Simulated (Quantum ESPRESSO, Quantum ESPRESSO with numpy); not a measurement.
# Strain and the band edges of MgI2 (invented, fluorite type), part 3 of 3

What does a small strain do to the gap and valleys of MgI2 (invented, fluorite type)? The cell was relaxed beforehand at this level; its volume lies 23.7 % over that of the starting entry.

Quantum ESPRESSO 7.5; DFT PBE, scalar-relativistic, plane waves, GBRV ultrasoft pseudopotentials.

So far. Step 10 (Ground state of the strained cell: along z, -1 %): The run ends at a pressure of 0.30 GPa.

## (15) Strained cell: shear along [111], -1 %

bands.in

```
&control
  verbosity = 'high'
   calculation = 'bands'
   prefix = 'x'
   outdir = './tmp'
   pseudo_dir = './pseudo'
/
&system
  nbnd = 18
   ibrav = 0
   nat = 3
   ntyp = 2
   ecutwfc = 45.0
   ecutrho = 270.0
   occupations = 'fixed'
/
&electrons
  diago_full_acc = .true.
  diago_thr_init = 1.0d-9
   conv_thr = 1.0d-10
   mixing_beta = 0.7
   electron_maxstep = 100
/
ATOMIC_SPECIES
 Mg     24.3050  Mg.upf
 I     126.9045  I.upf
CELL_PARAMETERS angstrom
    -0.075276433    3.726183433    3.726183433
     3.726183433   -0.075276433    3.726183433
     3.726183433    3.726183433   -0.075276433
ATOMIC_POSITIONS crystal
 Mg     0.000000000   0.000000000   0.000000000
 I      0.248945802   0.248945802   0.248945802
 I      0.751054198   0.751054198   0.751054198
K_POINTS crystal
 7
   0.000000000  0.000000000  0.000000000 1
   0.000000000  0.500000000  0.500000000 1
   0.500000000  0.000000000  0.500000000 1
   0.500000000  0.500000000  0.000000000 1
   0.000000000  0.500000000  0.500000000 1
   0.500000000  0.000000000  0.500000000 1
   0.500000000  0.500000000  0.000000000 1
```

On the command line:

```bash
$ OMP_NUM_THREADS=1 mpirun -n 4 pw.x -nk 4 -in bands.in > bands.out
```

The log of the run:

```text
[banner, memory and clock lines left out]
Program PWSCF v.7.5

     Atomic positions and unit cell read from directory:
     ./tmp/x.save/

     Message from routine setup:
     using ibrav=0 with symmetry is DISCOURAGED, use correct ibrav instead

     G-vector sticks info

     bravais-lattice index     =            0
     lattice parameter (alat)  =       9.9592  a.u.
     unit-cell volume          =     719.4200 (a.u.)^3
     number of atoms/cell      =            3
     number of atomic types    =            2
     number of electrons       =        24.00
[...]
-73.1877 -39.9442 -39.9442 -39.9330  -8.2421  -7.7416  -0.6945   0.3632
[...]
10.5883  11.0282

          k = 0.0071 0.7002 0.0071 (  3680 PWs)   bands (ev):

[...]
10.5883  11.0282

          k = 0.0071 0.0071 0.7002 (  3680 PWs)   bands (ev):

[...]
10.5883  11.0282

     [... levels at further points cut ...]
          k = 0.0071 0.0071 0.7002 (  3680 PWs)   bands (ev):

   -73.1877 -39.9442 -39.9442 -39.9330  -8.2421  -7.7416  -0.6945   0.3632
     0.4175   3.5448   3.6538   4.0903   5.1971   8.1829  10.5327  10.5485
    10.5883  11.0282

     XML data file, pseudopotentials, collected wavefunctions
```

It took 2.9 s on 4 MPI ranks of Arm Neoverse V1, shared host; peak memory 0.2 GiB.

From the highest filled level of the list; bands 1 to 12 are filled. Levels at the listed points:

| k1 | k2 | k3 | band 10 (eV) | band 11 (eV) | band 12 (eV) | band 13 (eV) | band 14 (eV) | band 15 (eV) |
| --- | --- | --- | --- | --- | --- | --- | --- | --- |
| 0 | 0 | 0 | -1.216 | -1.021 | -1.021 | 0.6077 | 3.058 | 3.058 |
| 0 | 0.5 | 0.5 | -0.5455 | -0.4366 | 0 | 1.107 | 4.093 | 6.442 |
| 0.5 | 0 | 0.5 | -0.5455 | -0.4366 | 0 | 1.107 | 4.093 | 6.442 |
| 0.5 | 0.5 | 0 | -0.5455 | -0.4366 | 0 | 1.107 | 4.093 | 6.442 |
| 0 | 0.5 | 0.5 | -0.5455 | -0.4366 | 0 | 1.107 | 4.093 | 6.442 |
| 0.5 | 0 | 0.5 | -0.5455 | -0.4366 | 0 | 1.107 | 4.093 | 6.442 |
| 0.5 | 0.5 | 0 | -0.5455 | -0.4366 | 0 | 1.107 | 4.093 | 6.442 |

## (16) Deformation potentials

Levels of different cells share no zero. Differences between bands need none; single edges are taken against the potential at the nuclei and a deep semicore band.

This step: DFT PBE, scalar-relativistic, plane waves, GBRV ultrasoft pseudopotentials (Quantum ESPRESSO with numpy post-processing).

This step gave:

```yaml
bulk_modulus: 28.8 GPa
conduction_volume_potential: -1.243 eV, from the deepest semicore band
valence_volume_potential: 0.604 eV, from the deepest semicore band
c11: 85.4 GPa
c12: 0.5 GPa
c44: -16.8 GPa
u_of_the_x_valleys: 5.697 eV, Herring-Vogt Xi_u of that conduction valley
effective_acoustic_potentials: 1.24 eV, electrons, as the scattering model takes them: the volume part, with a shear part where a uniaxial potential or b and d were obtained; below cubic symmetry the r.m.s. over the strain directions that were run, each counted once
volume_deformation_potential_of_the_gap: -1.846 eV, dE_gap/dlnV
pressure_coefficient_of_the_gap: 64 meV/GPa
```

Central differences at +-0.01; hydro per unit volume strain; trig: xy = yz = xz; mean over a degenerate set; potential at the nuclei: smooth potential under a Gaussian of 0.2 Å, mean over atoms; neither reference gives absolute potentials. Deformation, by row:

| strain | band | point | kx (Å⁻¹) | ky (Å⁻¹) | kz (Å⁻¹) | dE/d(strain), from the electrostatic potential at the nuclei (eV) | the same from the deepest semicore band (eV) | lowest branch less the mean (eV) | highest branch less the mean (eV) |
| --- | --- | --- | --- | --- | --- | --- | --- | --- | --- |
| hydro | conduction | Γ | 0 | 0 | 0 | -3.192 | -1.243 | - | - |
| hydro | conduction | X | -0.835 | 0 | 0 | 0.84 | 2.789 | - | - |
| hydro | valence | X | -0.835 | 0 | 0 | -1.345 | 0.604 | - | - |
| zz | conduction | Γ | 0 | 0 | 0 | -3.185 | -1.235 | - | - |
| zz | conduction | X | -0.835 | 0 | 0 | -1.059 | 0.891 | - | - |
| zz | conduction | X | 0 | 0 | -0.835 | 4.639 | 6.589 | - | - |
| zz | valence | X | -0.835 | 0 | 0 | 1.378 | 3.328 | - | - |
| zz | valence | X | 0 | 0 | -0.835 | -6.793 | -4.843 | - | - |
| trig | conduction | Γ | 0 | 0 | 0 | -0.034 | -0.026 | - | - |
| trig | conduction | X | -0.835 | 0 | 0 | -0.035 | -0.026 | - | - |
| trig | valence | X | -0.835 | 0 | 0 | 0.013 | 0.021 | - | - |

One per cent more volume, by uniform scaling, moves the gap of 0.59 eV by -18 meV.

## (17) What came out

```json
{
  "bulk modulus": "28.8 GPa",
  "conduction volume potential": "-1.243 eV, from the deepest semicore band",
  "valence volume potential": "0.604 eV, from the deepest semicore band",
  "C11": "85.4 GPa",
  "C12": "0.5 GPa",
  "C44": "-16.8 GPa",
  "Ξu of the X valleys": "5.697 eV, Herring-Vogt Xi_u of that conduction valley",
  "effective acoustic potentials": "1.24 eV, electrons, as the scattering model takes them: the volume part, with a shear part where a uniaxial potential or b and d were obtained; below cubic symmetry the r.m.s. over the strain directions that were run, each counted once",
  "volume deformation potential of the gap": "-1.846 eV, dE_gap/dlnV",
  "pressure coefficient of the gap": "64 meV/GPa"
}
```

**Reading.** The gap changes by -1.85 eV per unit of uniform volume strain, and by 64 meV per GPa of hydrostatic pressure. Uniform shrinking of the cell opens the gap. Strain of the matching symmetry splits the higher X valleys, which are nearly empty at low doping. Differences between bands need no reference. Shifts of a single edge depend on the reference, and neither one used here is absolute. Spin–orbit coupling is left out, which can shift and split bands of the heavier elements. The structure was built on a prototype and is not known to exist; its stability against other structures was not tested. A zone-centre mode is imaginary: this structure is unstable and would distort. An elastic constant combination is negative: this structure is mechanically unstable.

[Launcher and loader lines and one remark on files are left out of these logs.]

[Logs are printed without paths, hosts, clocks, repeated set-up lines and the standing remarks that a program may print on its own settings, such as how far it seeks lower states.]

[Hosts, paths, dates, database ids (printed as entryN), source tags and the programs' standing remarks are cut or masked in the printed files.]
